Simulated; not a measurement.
## Simulated STM of Nb(100)-(3x1) missing row

Aim: Tersoff-Hamann images and vacuum spectra of Nb(100)-(3x1) missing row.

Main program and level: unnamed code; plane-wave DFT, PBEsol, built-in PAW, in the first sound run; inputs show where later runs differ.

### Step 1. The structure

The cell holds 14 atoms: 14 Nb. Cell: a = 9.900 Å, b = 3.300 Å, c = 23.600 Å, α = 90.0°, β = 90.0°, γ = 90.0°. Vacuum lies along c.

### Step 2. Relaxation

The structure is relaxed first, because levels and dipoles at a surface follow the positions of the outer atoms.

Contents of input.yaml:

```yaml
crystal:
  lattice:
    - [9.9, 0.0, 0.0]
    - [0.0, 3.3, 0.0]
    - [0.0, 0.0, 23.6]
  atoms:
    - { symbol: Nb, position: [0.0, 0.0, 0.3601694915] }
    - { symbol: Nb, position: [0.33333333, 0.0, 0.3601694915] }
    - { symbol: Nb, position: [0.66666667, 0.0, 0.3601694915] }
    - { symbol: Nb, position: [0.16666667, 0.5, 0.4300847458] }
    - { symbol: Nb, position: [0.5, 0.5, 0.4300847458] }
    - { symbol: Nb, position: [0.83333333, 0.5, 0.4300847458] }
    - { symbol: Nb, position: [0.0, 0.0, 0.5] }
    - { symbol: Nb, position: [0.33333333, 0.0, 0.5] }
    - { symbol: Nb, position: [0.66666667, 0.0, 0.5] }
    - { symbol: Nb, position: [0.16666667, 0.5, 0.5699152542] }
    - { symbol: Nb, position: [0.5, 0.5, 0.5699152542] }
    - { symbol: Nb, position: [0.83333333, 0.5, 0.5699152542] }
    - { symbol: Nb, position: [0.0, 0.0, 0.6398305085] }
    - { symbol: Nb, position: [0.33333333, 0.0, 0.6398305085] }
kpoints:
  mp_grid: { grid: [3, 8, 1] }
hamiltonian:
  xc: pbesol
scf:
  occupations: { method: fermi_dirac, width: 0.1 }
  convergence: { dr2_threshold: 1.0e-08 }
efield:
  axis: 3
  dipole_correction: true
  ramp_position: 0.97
  ramp_width: 0.06
relax:
  f_tol: 0.015
  max_steps: 90
  constraints: [{ sites: [0, 1, 2, 3, 4, 5] }]
output:
  write_potential: true
  write_density: true
  volumetric_format: npy
```

Command:

```
> dft run input.yaml --threads 4 --pin off --max-ram 6144MiB --backend cpu --events-out ev --progress --plain --runs-dir out
```

Numbers of over 12 decimals in the logs are rounded to 6 here.

What it wrote:

```text
Engine: dft, x86_64-unknown-linux-gnu
Pseudopotentials: kind: paw
Pseudopotential: Nb, paw, valence charge 13, recommended cutoff 420 eV (normal), Nb.paw
Functional definition: PBEsol
  exchange = pbesol_x
  correlation = pbesol_c
Crystal: 14 atoms, lattice volume = 771.012 Å³
Basis set: ecut = 420 eV, 15153 PW (Γ), exchange–correlation on 144×48×320 points (8 copies of the dense FFT grid, shifted against one another)
Bands: 110, of which v1, the nominal top of the filled ones, is band 91 counted from 1 (90 counted from 0)
Symmetry: 4 space group operations
Space group: Pmm2 (ITA 25), of the structure as read, at distance tolerance 9.2e-5 Å
k-points: 10 of 24
Non-local potential: Nb, projectors of the file, l = 0: 3, l = 1: 2, l = 2: 2, l = 3: 1
PAW form: soft (Blöchl's): semilocal exchange-correlation on the pseudo side does not see the compensation charge
PAW frozen core: Nb, regenerated for the run's functional, and the local potential with it (the file was generated under x = pbe(κ = 0.804, μ = 0.219515), c = pbe(β = 0.066725))
PAW one-centre angular grid: Nb, 590 points (default); XC on 64 Gauss nodes
Initial density: superposition of atomic densities (neutral atoms: chi_scale 0, normalization atom), corrected by the library's trained network
Initial wavefunctions: pseudopotential atomic-orbital guess
Functional: x = pbesol(κ = 0.804, μ = 0.123457), c = pbesol(β = 0.046)
SCF iter   1: F=—  HF=-62924.598711 eV  |F-HF|=—  |Δ(HF+E_count)|=         —  Δρ=8.50e-3  dr2=8.72e0  ethr=1.77e-3  p=0.041 e·Å  D=9.57e-3 V/Å  ΔV_dip=-0.23 eV  dr2_dipole=1.65e0  V_vac-E_F(+/−)=3.88/4.11 eV  ⟨swp⟩=10.1  Hψ=5411  notcnv=0
efield: sawtooth ramp at fractional position 0.9700 (set: `efield.ramp_position`, or a place that a band, a saddle search or an elastic batch's reference lends), width 0.0600; the density the first Hamiltonian is built on has a dipole p = 0.041 e·Å; the dipole correction subtracts the counter field D = 9.57e-3 V/Å, which shifts the + side's vacuum level by -0.23 eV against the − side's; the planar-averaged density in the ramp window peaks in size at 2.7e-5 e/Å³
preconditioner: auto → LDOS  [metal: Δε(μ)=0.015 eV  Ē_g=2.904 eV  σ=0.100 eV  W_gap=0.04  n_scr=120 (ndim 8)  ℏωp=11.2 eV  f_vac=0.570  D(μ)=17.58/eV (n_scr^D=98)  β→1.0]
SCF iter   2: F=—  HF=-62924.389527 eV  |F-HF|=—  |Δ(HF+E_count)|=   2.09e-1  Δρ=4.83e-3  dr2=2.00e0  ethr=1.77e-3  p=0.014 e·Å  D=3.21e-3 V/Å  ΔV_dip=-0.08 eV  dr2_dipole=2.36e-1  V_vac-E_F(+/−)=3.62/3.69 eV  ⟨swp⟩=3.0  Hψ=1509  notcnv=0
SCF iter   3: F=—  HF=-62924.327131 eV  |F-HF|=—  |Δ(HF+E_count)|=   6.24e-2  Δρ=6.57e-4  dr2=2.38e-2  ethr=1.10e-3  p=0.031 e·Å  D=7.24e-3 V/Å  ΔV_dip=-0.17 eV  dr2_dipole=6.16e-3  V_vac-E_F(+/−)=3.64/3.81 eV  ⟨swp⟩=2.0  Hψ=1222  notcnv=0
SCF iter   4: F=—  HF=-62924.330641 eV  |F-HF|=—  |Δ(HF+E_count)|=   3.51e-3  Δρ=2.41e-4  dr2=1.95e-3  ethr=1.31e-5  p=0.035 e·Å  D=8.14e-3 V/Å  ΔV_dip=-0.19 eV  dr2_dipole=1.94e-5  V_vac-E_F(+/−)=3.60/3.79 eV  ⟨swp⟩=2.3  Hψ=1320  notcnv=0
SCF iter   5: F=—  HF=-62924.330686 eV  |F-HF|=—  |Δ(HF+E_count)|=   4.47e-5  Δρ=6.71e-5  dr2=1.62e-4  ethr=1.07e-6  p=0.037 e·Å  D=8.74e-3 V/Å  ΔV_dip=-0.21 eV  dr2_dipole=6.10e-5  V_vac-E_F(+/−)=3.59/3.79 eV  ⟨swp⟩=2.3  Hψ=1483  notcnv=0
SCF iter   6: F=—  HF=-62924.330712 eV  |F-HF|=—  |Δ(HF+E_count)|=   2.64e-5  Δρ=3.61e-5  dr2=4.33e-5  ethr=8.91e-8  p=0.039 e·Å  D=9.17e-3 V/Å  ΔV_dip=-0.22 eV  dr2_dipole=2.90e-6  V_vac-E_F(+/−)=3.58/3.80 eV  ⟨swp⟩=2.2  Hψ=1521  notcnv=0
SCF iter   7: F=—  HF=-62924.330683 eV  |F-HF|=—  |Δ(HF+E_count)|=   2.91e-5  Δρ=8.24e-6  dr2=3.18e-6  ethr=2.38e-8  p=0.040 e·Å  D=9.36e-3 V/Å  ΔV_dip=-0.22 eV  dr2_dipole=3.83e-8  V_vac-E_F(+/−)=3.58/3.80 eV  ⟨swp⟩=2.0  Hψ=1468  notcnv=0
SCF iter   8: F=—  HF=-62924.331005 eV  |F-HF|=—  |Δ(HF+E_count)|=   3.22e-4  Δρ=3.90e-6  dr2=3.48e-7  ethr=1.75e-9  p=0.040 e·Å  D=9.46e-3 V/Å  ΔV_dip=-0.22 eV  dr2_dipole=8.07e-12  V_vac-E_F(+/−)=3.58/3.80 eV  ⟨swp⟩=2.4  Hψ=1535  notcnv=0
SCF iter   9: F=—  HF=-62924.331005 eV  |F-HF|=—  |Δ(HF+E_count)|=   1.03e-7  Δρ=1.46e-6  dr2=5.57e-8  ethr=1.91e-10  p=0.040 e·Å  D=9.50e-3 V/Å  ΔV_dip=-0.22 eV  dr2_dipole=3.73e-9  V_vac-E_F(+/−)=3.58/3.80 eV  ⟨swp⟩=2.7  Hψ=1871  notcnv=0
SCF iter  10: F=-62924.331005 eV  HF=-62924.331005 eV  |F-HF|=3.71e-10  |Δ(HF+E_count)|=   3.15e-8  Δρ=5.26e-7  dr2=6.53e-9  ethr=5.49e-12  p=0.041 e·Å  D=9.51e-3 V/Å  ΔV_dip=-0.22 eV  dr2_dipole=3.01e-10  V_vac-E_F(+/−)=3.58/3.80 eV  ⟨swp⟩=10.5  Hψ=7776  notcnv=0
SCF 1 converged in 10 iterations: F = -62924.331005 eV  dr2 = 6.53e-9
  greatest PAW one-centre occupation: 0.998 electrons in one spin orbital (limit 2), on the Nb atom at site 5 (counted from 0), in its partial waves of l = 0
relax step   1: F+E_penalty+E_count = -62924.33100518 eV  Δ(F+E_penalty+E_count) = +0.000e0 eV  max|allowed force component| = 1.841e0 eV/Å  Δτ_max = 0.0000 Å  (10 SCF iters, accepted)
Initial density: handed on by an earlier stage of this run
Initial wavefunctions: those handed on with the density
iter 1 solved again at ethr=1.07e-3 eV; its pass at ethr=3.10e-3 eV (dr2=1.95e0 eV) is discarded
SCF iter   1: F=—  HF=-62925.029753 eV  |F-HF|=—  |Δ(HF+E_count)|=         —  Δρ=9.38e-3  dr2=2.54e0  ethr=1.07e-3  p=0.041 e·Å  D=9.51e-3 V/Å  ΔV_dip=-0.22 eV  dr2_dipole=3.09e-1  V_vac-E_F(+/−)=3.62/3.84 eV  ⟨swp⟩=1.7  Hψ=3497  notcnv=0
efield: sawtooth ramp at fractional position 0.9700 (set: `efield.ramp_position`, or a place that a band, a saddle search or an elastic batch's reference lends), width 0.0600; the density the first Hamiltonian is built on has a dipole p = 0.041 e·Å; the dipole correction subtracts the counter field D = 9.51e-3 V/Å, which shifts the + side's vacuum level by -0.22 eV against the − side's; the planar-averaged density in the ramp window peaks in size at 5.8e-7 e/Å³
preconditioner: auto → LDOS  [metal: Δε(μ)=0.058 eV  Ē_g=2.920 eV  σ=0.100 eV  W_gap=0.14  n_scr=120 (ndim 8)  ℏωp=11.2 eV  f_vac=0.575  D(μ)=18.17/eV (n_scr^D=110)  β→1.0]
SCF iter   2: F=—  HF=-62924.880732 eV  |F-HF|=—  |Δ(HF+E_count)|=   1.49e-1  Δρ=4.25e-3  dr2=3.12e-1  ethr=1.07e-3  p=0.046 e·Å  D=1.08e-2 V/Å  ΔV_dip=-0.25 eV  dr2_dipole=3.74e-3  V_vac-E_F(+/−)=3.56/3.81 eV  ⟨swp⟩=3.0  Hψ=1659  notcnv=0
SCF iter   3: F=—  HF=-62924.850683 eV  |F-HF|=—  |Δ(HF+E_count)|=   3.00e-2  Δρ=1.32e-3  dr2=4.68e-2  ethr=1.71e-4  p=0.033 e·Å  D=7.67e-3 V/Å  ΔV_dip=-0.18 eV  dr2_dipole=5.04e-4  V_vac-E_F(+/−)=3.64/3.82 eV  ⟨swp⟩=2.8  Hψ=1716  notcnv=0
[...]
relax step   4: F+E_penalty+E_count = -62925.00347696 eV  Δ(F+E_penalty+E_count) = -1.377e-2 eV  max|allowed force component| = 8.466e-2 eV/Å  Δτ_max = 0.0211 Å  (8 SCF iters, accepted)
[...]
relax step   5: F+E_penalty+E_count = -62925.00427686 eV  Δ(F+E_penalty+E_count) = -7.999e-4 eV  max|allowed force component| = 7.974e-2 eV/Å  Δτ_max = 0.0264 Å  (8 SCF iters, accepted)
SCF iter   1: F=—  HF=-62925.006325 eV  |F-HF|=—  |Δ(HF+E_count)|=         —  Δρ=7.62e-4  dr2=2.06e-2  ethr=8.77e-5  p=0.019 e·Å  D=4.45e-3 V/Å  ΔV_dip=-0.10 eV  dr2_dipole=1.35e-3  V_vac-E_F(+/−)=3.70/3.81 eV  ⟨swp⟩=2.0  Hψ=1622  notcnv=0
efield: sawtooth ramp at fractional position 0.9700 (set: `efield.ramp_position`, or a place that a band, a saddle search or an elastic batch's reference lends), width 0.0600; the density the first Hamiltonian is built on has a dipole p = 0.019 e·Å; the dipole correction subtracts the counter field D = 4.45e-3 V/Å, which shifts the + side's vacuum level by -0.10 eV against the − side's; the planar-averaged density in the ramp window peaks in size at 6.1e-7 e/Å³
preconditioner: auto → LDOS  [metal: Δε(μ)=0.019 eV  Ē_g=2.960 eV  σ=0.100 eV  W_gap=0.05  n_scr=120 (ndim 8)  ℏωp=11.2 eV  f_vac=0.580  D(μ)=17.58/eV (n_scr^D=98)  β→1.0]
SCF iter   2: F=—  HF=-62925.005214 eV  |F-HF|=—  |Δ(HF+E_count)|=   1.11e-3  Δρ=2.23e-4  dr2=7.81e-4  ethr=1.13e-5  p=0.019 e·Å  D=4.39e-3 V/Å  ΔV_dip=-0.10 eV  dr2_dipole=2.78e-6  V_vac-E_F(+/−)=3.70/3.81 eV  ⟨swp⟩=1.2  Hψ=1272  notcnv=0
SCF iter   3: F=—  HF=-62925.005205 eV  |F-HF|=—  |Δ(HF+E_count)|=   8.78e-6  Δρ=8.22e-5  dr2=1.61e-4  ethr=4.29e-7  p=0.019 e·Å  D=4.57e-3 V/Å  ΔV_dip=-0.11 eV  dr2_dipole=1.46e-5  V_vac-E_F(+/−)=3.70/3.81 eV  ⟨swp⟩=3.6  Hψ=2471  notcnv=0
SCF iter   4: F=—  HF=-62925.005201 eV  |F-HF|=—  |Δ(HF+E_count)|=   3.43e-6  Δρ=1.84e-5  dr2=6.58e-6  ethr=8.83e-8  p=0.020 e·Å  D=4.59e-3 V/Å  ΔV_dip=-0.11 eV  dr2_dipole=2.26e-7  V_vac-E_F(+/−)=3.70/3.81 eV  ⟨swp⟩=2.0  Hψ=1379  notcnv=0
SCF iter   5: F=—  HF=-62925.005489 eV  |F-HF|=—  |Δ(HF+E_count)|=   2.88e-4  Δρ=5.21e-6  dr2=5.06e-7  ethr=3.61e-9  p=0.020 e·Å  D=4.63e-3 V/Å  ΔV_dip=-0.11 eV  dr2_dipole=5.52e-10  V_vac-E_F(+/−)=3.70/3.81 eV  ⟨swp⟩=2.4  Hψ=1744  notcnv=0
SCF iter   6: F=—  HF=-62925.005489 eV  |F-HF|=—  |Δ(HF+E_count)|=   2.32e-7  Δρ=2.19e-6  dr2=1.17e-7  ethr=2.78e-10  p=0.020 e·Å  D=4.66e-3 V/Å  ΔV_dip=-0.11 eV  dr2_dipole=2.10e-8  V_vac-E_F(+/−)=3.70/3.81 eV  ⟨swp⟩=2.4  Hψ=2036  notcnv=0
SCF iter   7: F=—  HF=-62925.005489 eV  |F-HF|=—  |Δ(HF+E_count)|=   2.79e-8  Δρ=7.76e-7  dr2=1.16e-8  ethr=6.43e-11  p=0.020 e·Å  D=4.68e-3 V/Å  ΔV_dip=-0.11 eV  dr2_dipole=2.18e-9  V_vac-E_F(+/−)=3.70/3.81 eV  ⟨swp⟩=2.5  Hψ=1910  notcnv=0
SCF iter   8: F=-62925.005489 eV  HF=-62925.005489 eV  |F-HF|=7.79e-10  |Δ(HF+E_count)|=   4.65e-9  Δρ=2.39e-7  dr2=1.21e-9  ethr=5.49e-12  p=0.020 e·Å  D=4.68e-3 V/Å  ΔV_dip=-0.11 eV  dr2_dipole=3.89e-11  V_vac-E_F(+/−)=3.70/3.81 eV  ⟨swp⟩=9.9  Hψ=7274  notcnv=0
SCF 6 converged in 8 iterations: F = -62925.005489 eV  dr2 = 1.21e-9
relax step   6: F+E_penalty+E_count = -62925.00548941 eV  Δ(F+E_penalty+E_count) = -1.213e-3 eV  max|allowed force component| = 1.230e-2 eV/Å  Δτ_max = 0.0111 Å  (8 SCF iters, accepted)
NSCF: frozen V_eff on 10 k-points
the band table was solved once a step of the walk had ended and its energy, with any forces and stress, was formed, with the checks that follow a solve (4913 applications of the Hamiltonian). They found nothing against the state; the energy, forces and stress were not computed again (output.eigenvalues in the input reference)
WARN: The output density's exchange-correlation potential varies sharply where the density is thin. Do not read a vacuum level from v_tot or v_xc, or from such a field of the output density. On a cell that repeats whose density bears no net charge and no dipole along the vacuum's axis use v_es (v_loc + v_h of the components); under efield.dipole_correction with no amplitude use v_es + v_field, which holds any externa [...]
SCF converged after 8 iterations
Free energy (F): -62925.005489 eV
Harris-Foulkes:  -62925.005489 eV  (|F-HF|=7.79e-10)
Internal energy: -62924.411690 eV  (E = F + TS)
E sigma→0 (E₀):  -62924.708590 eV
Entropy (-TS):   -0.593799 eV (-42.414 meV/atom)
Fermi energy:    3.427570 eV
Dipole field:    D = 0.004678 V/Å  (p = 0.019934 e·Å, saw-weighted, corrected)
Work function:   Φ+ = 3.6976 eV   Φ− = 3.8080 eV
Levels:          The Fermi level and band energies are counted from a zero that moves with the ramp; work functions are not
--- Per-component energies (eV) ---
  E_band       = -3590.411795
  E_kinetic    = 5510.078810
  E_local      = -177778.329295  (includes V_loc(G=0)·N_el)
  E_nonlocal   = 1713.619462
  E_hartree    = 85722.628123
  E_xc         = -2426.534717
  E_vxc        = -2953.582645  (∫ρ·V_xc dr)
  E_paw        = -42251.303150  (= ΣΔE_a)
  E_vpaw       = -1527.717984  (= ΣTr[D̂ρ^β])
  E_aug_tail   = 0.000084  (compensation charges beyond the density's cutoff)
  E_efield     = 0.000047  (sawtooth field / dipole correction)
  E_vefield    = 0.268020  (∫n·V_field dr)
  E_ewald      = 66582.787022
  E_core_change = 2.641925  (= ΣΔE_core)
  E_smearing   = -0.593799  (= −TS)
  E_closure    = -0.000000  (closes the sum)
  Σ components = -62925.005489   (vs F -62925.005489, Δ=0.00e0)
--- Forces (eV/Å), atoms counted from 1 ---
  atom   1  Nb    -0.04505929     0.00000000     1.38726855
  atom   2  Nb     0.04505929    -0.00000000     1.38726855
  atom   3  Nb    -0.00000000     0.00000000     1.51474689
  atom   4  Nb     0.00000000     0.00000000    -1.89768745
  atom   5  Nb     0.13974030     0.00000000    -1.19019127
  atom   6  Nb    -0.13974030    -0.00000000    -1.19019127
  atom   7  Nb     0.00431527     0.00000000     0.00094581
  atom   8  Nb    -0.00431527    -0.00000000     0.00094581
  atom   9  Nb    -0.00000000     0.00000000     0.00088514
  atom  10  Nb     0.00000000     0.00000000    -0.01230305
  atom  11  Nb    -0.00661555    -0.00000000    -0.00671409
  atom  12  Nb     0.00661555     0.00000000    -0.00671409
  atom  13  Nb    -0.00499920    -0.00000000     0.00588104
  atom  14  Nb     0.00499920     0.00000000     0.00588104
  max |Σ_I F_I| component: 2.16e-5 eV/Å
--- Band table (eV; the first three rows and the last of 10) ---
  k-point 0: bands = [... 87 lower, 3.2602, 3.4396, 3.5130, 3.5482, 3.6025, 3.6345, 3.8624, 3.8900, ... 15 higher]
  k-point 1: bands = [... 87 lower, 3.1382, 3.2209, 3.3861, 3.4429, 3.4709, 3.5627, 3.5922, 3.7645, ... 15 higher]
  k-point 2: bands = [... 87 lower, 2.8027, 2.9135, 3.0377, 3.2747, 3.3012, 3.5001, 3.5607, 3.6607, ... 15 higher]
  k-point 9: bands = [... 87 lower, 3.2630, 3.3499, 3.3712, 3.5522, 3.6480, 3.7594, 3.9227, 3.9752, ... 15 higher]
--- Relaxed structure (6 steps of the walk, 6 accepted, 0 SCFs on fresh bases) ---
  F+E_penalty+E_count = -62925.00548941 eV   max|allowed force component| = 1.230e-2 eV/Å
  atoms:
    - { symbol: Nb, position: [1.6666666697544893e-9, 0.0, 0.360169] }
    - { symbol: Nb, position: [0.333333, 0.0, 0.360169] }
    - { symbol: Nb, position: [0.666667, 0.0, 0.360169] }
    - { symbol: Nb, position: [0.166667, 0.500000, 0.430085] }
    - { symbol: Nb, position: [0.500000, 0.500000, 0.430085] }
    - { symbol: Nb, position: [0.833333, 0.500000, 0.430085] }
    - { symbol: Nb, position: [-0.000206301, 0, 0.495702] }
    - { symbol: Nb, position: [0.333540, 0, 0.495702] }
    - { symbol: Nb, position: [0.666667, 0, 0.499564] }
    - { symbol: Nb, position: [0.166667, 0.500000, 0.564238] }
    - { symbol: Nb, position: [0.498254, 0.500000, 0.569433] }
    - { symbol: Nb, position: [0.835079, 0.500000, 0.569433] }
    - { symbol: Nb, position: [0.00117229, 0, 0.624251] }
    - { symbol: Nb, position: [0.332161, 0, 0.624251] }
```

Run time: 61 s. Hardware: 4 threads of Intel Xeon 6975P-C (Granite Rapids), shared host; peak memory 2 GiB; 3.9 min of CPU time.

The steps of the relaxation:

| step | energy less that of the first step (eV) | largest force component (eV/Å) |
| --- | --- | --- |
| 1 | 0.0000 | 1.8405 |
| 2 | -0.5161 | 0.8013 |
| 3 | -0.6587 | 0.3165 |
| 4 | -0.6725 | 0.0847 |
| 5 | -0.6733 | 0.0797 |
| 6 | -0.6745 | 0.0123 |

Forces are held to the 4 operations that the run works with; a distortion that breaks them can't arise in this run.

The atoms that moved most (Å):

| atom | dx | dy | dz | length |
| --- | --- | --- | --- | --- |
| Nb13 | 0.012 | 0.000 | -0.368 | 0.368 |
| Nb14 | -0.012 | 0.000 | -0.368 | 0.368 |
| Nb10 | 0.000 | 0.000 | -0.134 | 0.134 |
| Nb8 | 0.002 | 0.000 | -0.101 | 0.101 |
| Nb7 | -0.002 | 0.000 | -0.101 | 0.101 |
| Nb12 | 0.017 | 0.000 | -0.011 | 0.021 |
| Nb11 | -0.017 | 0.000 | -0.011 | 0.021 |
| Nb9 | 0.000 | 0.000 | -0.010 | 0.010 |

This step gave:

| Item | Value |
| --- | --- |
| energy at zero smearing | -62924.7086 eV |
| work function, upper face | 3.698 eV |
| work function, lower face | 3.808 eV |
| dipole along the normal | 0.01993 e·Å |
| step between the vacuum levels | -0.1104 eV |

The relaxation took 6 steps and lowered the energy by 0.67 eV; the largest force on the free atoms ends at 0.012 eV/Å.

The work function of the upper face is 3.70 eV.

[end of part 1 of 4]

[Logs are printed without paths, hosts, clocks, repeated set-up lines and the standing remarks that a program may print on its own settings, such as how far it seeks lower states.]

[Hosts, paths, dates, database ids (printed as entryN), source tags and the programs' standing remarks are cut or masked in the printed files.]
